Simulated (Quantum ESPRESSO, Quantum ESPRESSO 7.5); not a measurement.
# 1T-HfSSe, 1 layer: a series in biaxial strain

What law, if any, do the results for 1T-HfSSe, 1 layer follow against biaxial strain?

Method: plane-wave DFT, PBE, GBRV ultrasoft pseudopotentials, in Quantum ESPRESSO 7.5.

Most raw output is cut from this account.

## 1. The structure

The cell holds 3 atoms: 1 Se, 1 Hf and 1 S. Cell: a = 3.700 Å, b = 3.700 Å, c = 18.362 Å, α = 90.0°, β = 90.0°, γ = 120.0°. It derives from HfSSe. Vacuum lies along c.

Set-up: Cell and atoms are first relaxed; each strained cell is then held and the atoms relax in it. A periodic run with 15 Å of vacuum in the starting cell and a dipole correction gives the vacuum levels, and bands follow along a path. The bands are repeated with spin-orbit coupling and fully relativistic files.

Members -2, -1, 0, 1 and 2 took the same steps and show in the table alone.

This sheet is a model structure: its symmetry is held, and its stability is not tested here.

## 2. Relaxing cell and ions of the reference

What the set-up leaves free in this member is relaxed.

ref.relax.in reads:

```
&control
  prefix = 'ref.relax'
  outdir = './out'
  pseudo_dir = './pseudo'
  nstep = 80
  forc_conv_thr = 0.0004
  calculation = 'vc-relax'
  etot_conv_thr = 1e-06
/
&system
  ibrav = 0
  nat = 3
  ntyp = 3
  ecutwfc = 50
  ecutrho = 250
  occupations = 'smearing'
  smearing = 'fd'
  degauss = 0.004
/
&electrons
  conv_thr = 1e-09
  mixing_beta = 0.4
  electron_maxstep = 120
  mixing_mode = 'plain'
/
&ions
/
&cell
  cell_dofree = '2Dxy'
  press_conv_thr = 0.3
/
ATOMIC_SPECIES
  Se  78.9710  se_pbe_v1.uspp.F.UPF
  Hf  178.4900  hf_pbe_v1.uspp.F.UPF
  S   32.0600  s_pbe_v1.4.uspp.F.UPF
CELL_PARAMETERS angstrom
  3.70000000000000 0.00000000000000 0.00000000000000
  -1.85000000000000 3.20429399400242 0.00000000000000
  0.00000000000000 0.00000000000000 18.36212157517727
ATOMIC_POSITIONS crystal
  Se  0.666666666700 0.333333333300 0.408449533966
  Hf  0.000000000000 0.000000000000 0.506608819506
  S   0.333333333300 0.666666666700 0.591550466034
K_POINTS automatic
  12 12 1 0 0 0
```

Started as:

```sh
$ OMP_NUM_THREADS=1 mpirun -n 4 pw.x -nk 4 -in ref.relax.in > ref.relax.out
```

Wall time 8.6 min (4 MPI ranks of Arm Neoverse N1, shared host); peak memory 1.1 GiB.

Step by step:

| step | energy less that of the first step (eV) | largest force (eV/Å) | volume (Å³) |
| --- | --- | --- | --- |
| 1 | 0.0000 | 1.7387 | 217.70 |
| 2 | -0.1175 | 1.3738 | 216.54 |
| 3 | -0.2121 | 0.9417 | 215.38 |
| 4 | -0.2831 | 0.2661 | 213.95 |
| 5 | -0.2887 | 0.0429 | 213.92 |
| 6 | -0.2905 | 0.0126 | 214.38 |
| 7 | -0.2922 | 0.0079 | 214.91 |
| 8 | -0.2944 | 0.0113 | 215.70 |
| 9 | -0.2970 | 0.0129 | 216.88 |
| 10 | -0.2988 | 0.0099 | 218.67 |
| 11 | -0.2990 | 0.0053 | 219.29 |
| 12 | -0.2990 | 0.0026 | 219.31 |
| 13 | -0.2986 | 0.0018 | 219.31 |

| cell as run | before | after | change |
| --- | --- | --- | --- |
| a (Å) | 3.700 | 3.714 | +0.4 % |
| b (Å) | 3.700 | 3.714 | +0.4 % |

The atoms that moved most (Å, along periodic axes as changes of fractional coordinates times the final cell, across vacuum about the mean position):

| atom | dx | dy | dz | length |
| --- | --- | --- | --- | --- |
| Se1 | 0.000 | 0.000 | 0.176 | 0.176 |
| S3 | 0.000 | 0.000 | -0.174 | 0.174 |

Final coordinates:

```xyz
3
Lattice="3.7136 0.0000 0.0000 -1.8568 3.2161 0.0000 0.0000 0.0000 18.3621" Properties=species:S:1:pos:R:3
Se    1.8568    1.0720    7.6757
Hf    0.0000    0.0000    9.3006
S     0.0000    2.1441   10.6882
```

 The last row is no step: it is a fresh SCF in the final cell with a new plane-wave basis, +0 meV from the row before.

Read from the output:

- free energy: -3088.3480 eV
- Fermi energy: -1.091 eV

## 3. Relaxation with pw.x, -4 %

m0.relax.in reads:

```
&control
  prefix = 'm0.relax'
  outdir = './out'
  pseudo_dir = './pseudo'
  nstep = 40
  forc_conv_thr = 0.0003
  calculation = 'relax'
  tstress = .true.
/
&system
  ibrav = 0
  nat = 3
  ntyp = 3
  ecutwfc = 50
  ecutrho = 250
  occupations = 'smearing'
  smearing = 'fd'
  degauss = 0.002
/
&electrons
  conv_thr = 1e-09
  mixing_beta = 0.4
  electron_maxstep = 120
  mixing_mode = 'plain'
/
&ions
/
ATOMIC_SPECIES
  Se  78.9710  se_pbe_v1.uspp.F.UPF
  Hf  178.4900  hf_pbe_v1.uspp.F.UPF
  S   32.0600  s_pbe_v1.4.uspp.F.UPF
CELL_PARAMETERS angstrom
  3.56508485568000 0.00000000000000 0.00000000000000
  -1.78254242784000 3.08745405120000 0.00000000000000
  0.00000000000000 0.00000000000000 18.36212157500000
ATOMIC_POSITIONS crystal
  Se  0.666666666700 0.333333333300 0.418020281900
  Hf  0.000000000000 0.000000000000 0.506512135400
  S   0.333333333300 0.666666666700 0.582076402300
K_POINTS automatic
  12 12 1 0 0 0
```

Started as:

```sh
$ OMP_NUM_THREADS=1 mpirun -n 4 pw.x -nk 4 -in m0.relax.in > m0.relax.out
```

The job ended after 3 min (4 MPI ranks; peak memory 0.98 GiB).

Relaxation path:

| step | energy less that of the first step (eV) | largest force (eV/Å) |
| --- | --- | --- |
| 1 | 0.0000 | 0.8780 |
| 2 | -0.0252 | 0.6297 |
| 3 | -0.0439 | 0.3646 |
| 4 | -0.0540 | 0.0169 |
| 5 | -0.0540 | 0.0062 |

The atoms that moved most (Å):

| atom | dx | dy | dz | length |
| --- | --- | --- | --- | --- |
| S3 | 0.000 | 0.000 | 0.067 | 0.067 |
| Se1 | 0.000 | 0.000 | -0.063 | 0.063 |

The relaxed structure:

```xyz
3
Lattice="3.5651 0.0000 0.0000 -1.7825 3.0875 0.0000 0.0000 0.0000 18.3621" Properties=species:S:1:pos:R:3
Se    1.7825    1.0292    7.6127
Hf    0.0000    0.0000    9.2970
S     0.0000    2.0583   10.7548
```

The relaxation lowers the energy by 18 meV an atom.

This step gave:

* free energy: -3088.2371 eV
* Fermi energy: -0.6345 eV

## 4. Ground state, -4 %

The self-consistent run of this member.

m0.scf.in reads:

```
&control
  prefix = 'm0.scf'
  outdir = './out'
  pseudo_dir = './pseudo'
  calculation = 'scf'
  tprnfor = .true.
  tefield = .true.
  dipfield = .true.
/
&system
  ibrav = 0
  nat = 3
  ntyp = 3
  ecutwfc = 40
  ecutrho = 200
  occupations = 'smearing'
  smearing = 'fd'
  degauss = 0.002
  edir = 3
  emaxpos = 0.97
  eopreg = 0.04
  eamp = 0.0
  nbnd = 16
/
&electrons
  conv_thr = 1e-09
  mixing_beta = 0.4
  electron_maxstep = 120
  mixing_mode = 'plain'
/
ATOMIC_SPECIES
  Se  78.9710  se_pbe_v1.uspp.F.UPF
  Hf  178.4900  hf_pbe_v1.uspp.F.UPF
  S   32.0600  s_pbe_v1.4.uspp.F.UPF
CELL_PARAMETERS angstrom
  3.56508485568000 0.00000000000000 0.00000000000000
  -1.78254242784000 3.08745405120000 0.00000000000000
  0.00000000000000 0.00000000000000 18.36212157500000
ATOMIC_POSITIONS crystal
  Se  0.666666666700 0.333333333300 0.414588349200
  Hf  0.000000000000 0.000000000000 0.506312069800
  S   0.333333333300 0.666666666700 0.585708400700
K_POINTS automatic
  12 12 1 0 0 0
```

Started as:

```sh
$ OMP_NUM_THREADS=1 mpirun -n 4 pw.x -nk 4 -in m0.scf.in > m0.scf.out
```

The job ended after 1.8 min (4 MPI ranks; peak memory 0.64 GiB).

Numbers from this step:

- free energy: -3088.2276 eV
- Fermi energy: -0.6389 eV
- dipole along the normal: -0.003060 e·Å
- valence top, on the run's zero: -0.7834 eV
- conduction bottom, on the run's zero: -0.4775 eV
- gap by band count: 0.3059 eV

## 5. Electrostatic potential, -4 %

plot_num = 11 writes the bare and Hartree potential, from which vacuum levels or, in a crystal, the mean potential are read.

m0.pot.in reads:

```
&inputpp
  prefix = 'm0.scf'
  outdir = './out'
  filplot = 'm0.pot.dat'
  plot_num = 11
/
```

Started as:

```sh
$ OMP_NUM_THREADS=1 mpirun -n 4 pp.x -in m0.pot.in > m0.pot.out
```

The job ended after 1.7 s (4 MPI ranks; peak memory 0.14 GiB).

This step gave:

| Item | Value |
| --- | --- |
| slope of the potential above | 6.83e-5 eV/Å |
| upper vacuum line continued to the top atoms, over the valence top | 5.445 eV |
| slope of the potential below | -3.64e-5 eV/Å |
| lower vacuum line continued to the bottom atoms, over the valence top | 5.395 eV |
| vacuum level at the upper face over the valence top of the mesh | 5.445 eV |
| vacuum level at the lower face over the valence top of the mesh | 5.395 eV |

Electrostatic potential energy of an electron, with the sawtooth; zero at the highest filled level of the SCF mesh. Potential energy, planar mean against z:

| z (Å) | potential energy, planar mean (eV) |
| --- | --- |
| 0.0 | 5.41 |
| 0.5 | 5.39 |
| 1.0 | 5.39 |
| 1.5 | 5.39 |
| 2.0 | 5.39 |
| 2.5 | 5.39 |
| 3.0 | 5.39 |
| 3.5 | 5.39 |
| 4.0 | 5.39 |
| 4.5 | 5.39 |
| 5.0 | 5.38 |
| 5.5 | 5.32 |
| 6.0 | 5.04 |
| 6.5 | 3.77 |
| 7.0 | -1.89 |
| 7.5 | -12.2 |
| 8.0 | -9.15 |
| 8.5 | -4.71 |
| 9.0 | -6.07 |
| 9.5 | -6.13 |
| 10.0 | -6.14 |
| 10.5 | -9.66 |
| 11.0 | -7.77 |
| 11.5 | 1.54 |
| 12.0 | 4.64 |
| 12.5 | 5.28 |
| 13.0 | 5.41 |
| 13.5 | 5.44 |
| 14.0 | 5.44 |
| 14.5 | 5.44 |
| 15.0 | 5.44 |
| 15.5 | 5.44 |
| 16.0 | 5.45 |
| 16.5 | 5.45 |
| 17.0 | 5.45 |
| 17.5 | 5.45 |
| 18.0 | 5.43 |

## 6. Bands along a path, -4 %

Bands along a path place the edges.

m0.bands.in, as its differences from the input of step 4:

```diff
@@ -1,7 +1,6 @@
 &control
-  prefix = 'm0.scf'
+  prefix = 'm0.bands'
   outdir = './out'
   pseudo_dir = './pseudo'
-  calculation = 'scf'
-  tprnfor = .true.
+  calculation = 'bands'
   tefield = .true.
@@ -22,6 +21,6 @@
   eamp = 0.0
-  nbnd = 16
+  nbnd = 18
 /
 &electrons
-  conv_thr = 1e-09
+  conv_thr = 1e-07
   mixing_beta = 0.4
@@ -42,3 +41,7 @@
   S   0.333333333300 0.666666666700 0.585708400700
-K_POINTS automatic
-  12 12 1 0 0 0
+K_POINTS crystal_b
+4
+  0.0000000000 0.0000000000 0.0000000000 12
+  0.5000000000 0.0000000000 0.0000000000 12
+  0.3333333333 0.3333333333 0.0000000000 12
+  0.0000000000 0.0000000000 0.0000000000 1
```

Started as:

```sh
$ cp -r out/m0.scf.save out/m0.bands.save
$ cp out/m0.scf.xml out/m0.bands.xml
$ OMP_NUM_THREADS=1 mpirun -n 4 pw.x -nk 4 -in m0.bands.in > m0.bands.out
```

It took 45 s on 4 MPI ranks; peak memory 0.46 GiB.

Numbers from this step:

| Item | Value |
| --- | --- |
| conduction bottom, on the run's zero | -0.4776 eV |
| gap by band count | 0.3058 eV |

Band numbers count within the set of bands kept for display. Electronic bands along the path, in eV, zero at the highest filled level of the SCF mesh; v1 is the highest filled band, c1 the lowest empty one:

| point | v4 | v3 | v2 | v1 | c1 | c2 | c3 | c4 |
| --- | --- | --- | --- | --- | --- | --- | --- | --- |
| Γ | -2.86 | -1.76 | 0.00 | 0.00 | 1.53 | 1.53 | 1.79 | 4.10 |
| halfway | -2.94 | -2.74 | -1.32 | -0.99 | 0.85 | 2.78 | 2.85 | 4.34 |
| M | -3.14 | -2.89 | -1.99 | -1.16 | 0.31 | 3.79 | 4.05 | 5.08 |
| halfway | -3.17 | -2.88 | -2.41 | -2.03 | 1.32 | 3.43 | 3.56 | 4.87 |
| K | -3.90 | -2.71 | -2.55 | -2.45 | 2.50 | 2.76 | 2.89 | 5.31 |
| halfway | -3.29 | -2.67 | -1.85 | -1.26 | 1.59 | 2.00 | 3.50 | 4.35 |
| Γ | -2.86 | -1.76 | 0.00 | 0.00 | 1.53 | 1.53 | 1.79 | 4.10 |

Along this path the valence top lies at Γ and the conduction bottom at M.

## 7. Self-consistent run, -4 %

Level of this step: plane-wave DFT, PBE, PseudoDojo fully relativistic norm-conserving pseudopotentials (Quantum ESPRESSO 7.5).

m0.soc.in reads:

```
&control
  prefix = 'm0.soc'
  outdir = './out'
  pseudo_dir = './pseudo'
  calculation = 'scf'
  tprnfor = .true.
/
&system
  ibrav = 0
  nat = 3
  ntyp = 3
  ecutwfc = 78
  ecutrho = 312
  occupations = 'smearing'
  smearing = 'fd'
  degauss = 0.002
  noncolin = .true.
  lspinorb = .true.
  nbnd = 40
/
&electrons
  conv_thr = 1e-07
  mixing_beta = 0.4
  electron_maxstep = 120
  mixing_mode = 'plain'
/
ATOMIC_SPECIES
  Se  78.9710  Se.dojo-fr-pbe-0.4-standard.upf
  Hf  178.4900  Hf.dojo-fr-pbe-0.4-standard.upf
  S   32.0600  S.dojo-fr-pbe-0.4-standard.upf
CELL_PARAMETERS angstrom
  3.56508485568000 0.00000000000000 0.00000000000000
  -1.78254242784000 3.08745405120000 0.00000000000000
  0.00000000000000 0.00000000000000 18.36212157500000
ATOMIC_POSITIONS crystal
  Se  0.666666666700 0.333333333300 0.414588349200
  Hf  0.000000000000 0.000000000000 0.506312069800
  S   0.333333333300 0.666666666700 0.585708400700
K_POINTS automatic
  6 6 1 0 0 0
```

Started as:

```sh
$ OMP_NUM_THREADS=1 mpirun -n 4 pw.x -nk 2 -in m0.soc.in > m0.soc.out
```

It took 1.7 min on 4 MPI ranks; peak memory 0.97 GiB.

Read from the output:

| Property | Result |
| --- | --- |
| free energy | -5141.3681 eV |
| energy at zero smearing | -5141.3676 eV |
| Fermi energy | -0.2313 eV |
| valence top, on the run's zero | -0.2954 eV |
| conduction bottom, on the run's zero | -0.1356 eV |
| gap by band count | 0.1599 eV |

## 8. Bands along a path, -4 %

m0.soc.bands.in reads:

```
&control
  prefix = 'm0.soc.bands'
  outdir = './out'
  pseudo_dir = './pseudo'
  calculation = 'bands'
/
&system
  ibrav = 0
  nat = 3
  ntyp = 3
  ecutwfc = 78
  ecutrho = 312
  occupations = 'smearing'
  smearing = 'fd'
  degauss = 0.002
  noncolin = .true.
  lspinorb = .true.
  nbnd = 40
/
&electrons
  conv_thr = 1e-07
  mixing_beta = 0.4
  electron_maxstep = 120
  mixing_mode = 'plain'
/
ATOMIC_SPECIES
  Se  78.9710  Se.dojo-fr-pbe-0.4-standard.upf
  Hf  178.4900  Hf.dojo-fr-pbe-0.4-standard.upf
  S   32.0600  S.dojo-fr-pbe-0.4-standard.upf
CELL_PARAMETERS angstrom
  3.56508485568000 0.00000000000000 0.00000000000000
  -1.78254242784000 3.08745405120000 0.00000000000000
  0.00000000000000 0.00000000000000 18.36212157500000
ATOMIC_POSITIONS crystal
  Se  0.666666666700 0.333333333300 0.414588349200
  Hf  0.000000000000 0.000000000000 0.506312069800
  S   0.333333333300 0.666666666700 0.585708400700
K_POINTS crystal_b
4
  0.0000000000 0.0000000000 0.0000000000 10
  0.5000000000 0.0000000000 0.0000000000 10
  0.3333333333 0.3333333333 0.0000000000 10
  0.0000000000 0.0000000000 0.0000000000 1
```

Started as:

```sh
$ cp -r out/m0.soc.save out/m0.soc.bands.save
$ cp out/m0.soc.xml out/m0.soc.bands.xml
$ OMP_NUM_THREADS=1 mpirun -n 4 pw.x -nk 4 -in m0.soc.bands.in > m0.soc.bands.out
```

It took 4.1 min on 4 MPI ranks; peak memory 1 GiB.

Numbers from this step:

| Item | Value |
| --- | --- |
| valence top, on the run's zero | -0.2952 eV |
| conduction bottom, on the run's zero | -0.1360 eV |
| gap by band count | 0.1592 eV |

Band numbers count within the set of bands kept for display. Electronic bands along the path, in eV, zero at the highest filled level of the SCF mesh; v1 is the highest filled band, c1 the lowest empty one:

| point | v4 | v3 | v2 | v1 | c1 | c2 | c3 | c4 |
| --- | --- | --- | --- | --- | --- | --- | --- | --- |
| Γ | -0.26 | -0.26 | 0.00 | 0.00 | 1.31 | 1.31 | 1.38 | 1.38 |
| halfway | -1.56 | -1.45 | -1.11 | -1.06 | 0.69 | 0.71 | 2.55 | 2.60 |
| M | -2.17 | -2.17 | -1.27 | -1.27 | 0.16 | 0.16 | 3.57 | 3.57 |
| halfway | -2.63 | -2.55 | -2.20 | -2.07 | 1.16 | 1.18 | 3.18 | 3.25 |
| K | -2.75 | -2.63 | -2.61 | -2.55 | 2.32 | 2.32 | 2.49 | 2.65 |
| halfway | -2.04 | -1.98 | -1.43 | -1.33 | 1.38 | 1.50 | 1.78 | 1.92 |
| Γ | -0.26 | -0.26 | 0.00 | 0.00 | 1.31 | 1.31 | 1.38 | 1.38 |

Along this path the valence top lies at Γ and the conduction bottom at M.

## 9. Relaxation with pw.x, -3 %

Level of this step: plane-wave DFT, PBE, GBRV ultrasoft pseudopotentials (Quantum ESPRESSO 7.5).

m1.relax.in reads:

```
&control
  prefix = 'm1.relax'
  outdir = './out'
  pseudo_dir = './pseudo'
  nstep = 40
  forc_conv_thr = 0.0003
  calculation = 'relax'
  tstress = .true.
/
&system
  ibrav = 0
  nat = 3
  ntyp = 3
  ecutwfc = 50
  ecutrho = 250
  occupations = 'smearing'
  smearing = 'fd'
  degauss = 0.002
/
&electrons
  conv_thr = 1e-09
  mixing_beta = 0.4
  electron_maxstep = 120
  mixing_mode = 'plain'
/
&ions
/
ATOMIC_SPECIES
  Se  78.9710  se_pbe_v1.uspp.F.UPF
  Hf  178.4900  hf_pbe_v1.uspp.F.UPF
  S   32.0600  s_pbe_v1.4.uspp.F.UPF
CELL_PARAMETERS angstrom
  3.60222115626000 0.00000000000000 0.00000000000000
  -1.80111057813000 3.11961503090000 0.00000000000000
  0.00000000000000 0.00000000000000 18.36212157500000
ATOMIC_POSITIONS crystal
  Se  0.666666666700 0.333333333300 0.418020281900
  Hf  0.000000000000 0.000000000000 0.506512135400
  S   0.333333333300 0.666666666700 0.582076402300
K_POINTS automatic
  12 12 1 0 0 0
```

Started as:

```sh
$ OMP_NUM_THREADS=1 mpirun -n 4 pw.x -nk 4 -in m1.relax.in > m1.relax.out
```

It took 3 min on 4 MPI ranks; peak memory 1 GiB.

Relaxation path:

| step | energy less that of the first step (eV) | largest force (eV/Å) |
| --- | --- | --- |
| 1 | 0.0000 | 0.6357 |
| 2 | -0.0133 | 0.4648 |
| 3 | -0.0235 | 0.2810 |
| 4 | -0.0296 | 0.0216 |
| 5 | -0.0296 | 0.0046 |

The atoms that moved most (Å):

| atom | dx | dy | dz | length |
| --- | --- | --- | --- | --- |
| S3 | 0.000 | 0.000 | 0.050 | 0.050 |
| Se1 | 0.000 | 0.000 | -0.047 | 0.047 |

The relaxed structure:

```xyz
3
Lattice="3.6022 0.0000 0.0000 -1.8011 3.1196 0.0000 0.0000 0.0000 18.3621" Properties=species:S:1:pos:R:3
Se    1.8011    1.0399    7.6282
Hf    0.0000    0.0000    9.2978
S     0.0000    2.0797   10.7385
```

The relaxation lowers the energy by 10 meV an atom.

Numbers from this step:

* free energy: -3088.2879 eV
* Fermi energy: -0.7514 eV

## 10. Ground state, -3 %

m1.scf.in reads:

```
&control
  prefix = 'm1.scf'
  outdir = './out'
  pseudo_dir = './pseudo'
  calculation = 'scf'
  tprnfor = .true.
  tefield = .true.
  dipfield = .true.
/
&system
  ibrav = 0
  nat = 3
  ntyp = 3
  ecutwfc = 40
  ecutrho = 200
  occupations = 'smearing'
  smearing = 'fd'
  degauss = 0.002
  edir = 3
  emaxpos = 0.97
  eopreg = 0.04
  eamp = 0.0
  nbnd = 16
/
&electrons
  conv_thr = 1e-09
  mixing_beta = 0.4
  electron_maxstep = 120
  mixing_mode = 'plain'
/
ATOMIC_SPECIES
  Se  78.9710  se_pbe_v1.uspp.F.UPF
  Hf  178.4900  hf_pbe_v1.uspp.F.UPF
  S   32.0600  s_pbe_v1.4.uspp.F.UPF
CELL_PARAMETERS angstrom
  3.60222115626000 0.00000000000000 0.00000000000000
  -1.80111057813000 3.11961503090000 0.00000000000000
  0.00000000000000 0.00000000000000 18.36212157500000
ATOMIC_POSITIONS crystal
  Se  0.666666666700 0.333333333300 0.415433589300
  Hf  0.000000000000 0.000000000000 0.506356162100
  S   0.333333333300 0.666666666700 0.584819068200
K_POINTS automatic
  12 12 1 0 0 0
```

Started as:

```sh
$ OMP_NUM_THREADS=1 mpirun -n 4 pw.x -nk 4 -in m1.scf.in > m1.scf.out
```

It took 96 s on 4 MPI ranks; peak memory 0.83 GiB.

Numbers from this step:

| Quantity | Value |
| --- | --- |
| free energy | -3088.2784 eV |
| Fermi energy | -0.7557 eV |
| dipole along the normal | -0.002040 e·Å |
| valence top, on the run's zero | -0.9775 eV |
| conduction bottom, on the run's zero | -0.5160 eV |
| gap by band count | 0.4615 eV |

## 11. Self-consistent run, -3 %

Level of this step: plane-wave DFT, PBE, PseudoDojo fully relativistic norm-conserving pseudopotentials (Quantum ESPRESSO 7.5).

m1.soc.in reads:

```
&control
  prefix = 'm1.soc'
  outdir = './out'
  pseudo_dir = './pseudo'
  calculation = 'scf'
  tprnfor = .true.
/
&system
  ibrav = 0
  nat = 3
  ntyp = 3
  ecutwfc = 78
  ecutrho = 312
  occupations = 'smearing'
  smearing = 'fd'
  degauss = 0.002
  noncolin = .true.
  lspinorb = .true.
  nbnd = 40
/
&electrons
  conv_thr = 1e-07
  mixing_beta = 0.4
  electron_maxstep = 120
  mixing_mode = 'plain'
/
ATOMIC_SPECIES
  Se  78.9710  Se.dojo-fr-pbe-0.4-standard.upf
  Hf  178.4900  Hf.dojo-fr-pbe-0.4-standard.upf
  S   32.0600  S.dojo-fr-pbe-0.4-standard.upf
CELL_PARAMETERS angstrom
  3.60222115626000 0.00000000000000 0.00000000000000
  -1.80111057813000 3.11961503090000 0.00000000000000
  0.00000000000000 0.00000000000000 18.36212157500000
ATOMIC_POSITIONS crystal
  Se  0.666666666700 0.333333333300 0.415433589300
  Hf  0.000000000000 0.000000000000 0.506356162100
  S   0.333333333300 0.666666666700 0.584819068200
K_POINTS automatic
  6 6 1 0 0 0
```

Started as:

```sh
$ OMP_NUM_THREADS=1 mpirun -n 4 pw.x -nk 2 -in m1.soc.in > m1.soc.out
```

The job ended after 1.7 min (4 MPI ranks; peak memory 0.99 GiB).

This step gave:

* free energy: -5141.4218 eV
* energy at zero smearing: -5141.4218 eV
* Fermi energy: -0.3529 eV
* valence top, on the run's zero: -0.4947 eV
* conduction bottom, on the run's zero: -0.1811 eV
* gap by band count: 0.3136 eV

(Continued in part 2 of 2.)

[Logs are printed without paths, hosts, clocks, repeated set-up lines and the standing remarks that a program may print on its own settings, such as how far it seeks lower states.]

[Hosts, paths, dates, database ids (printed as entryN), source tags and the programs' standing remarks are cut or masked in the printed files.]

[Maps of the electrostatic potential energy from the unnamed code leave out the sawtooth potential of an applied field or a dipole correction, so their vacuum need not be flat; planar profiles and work functions include it.]
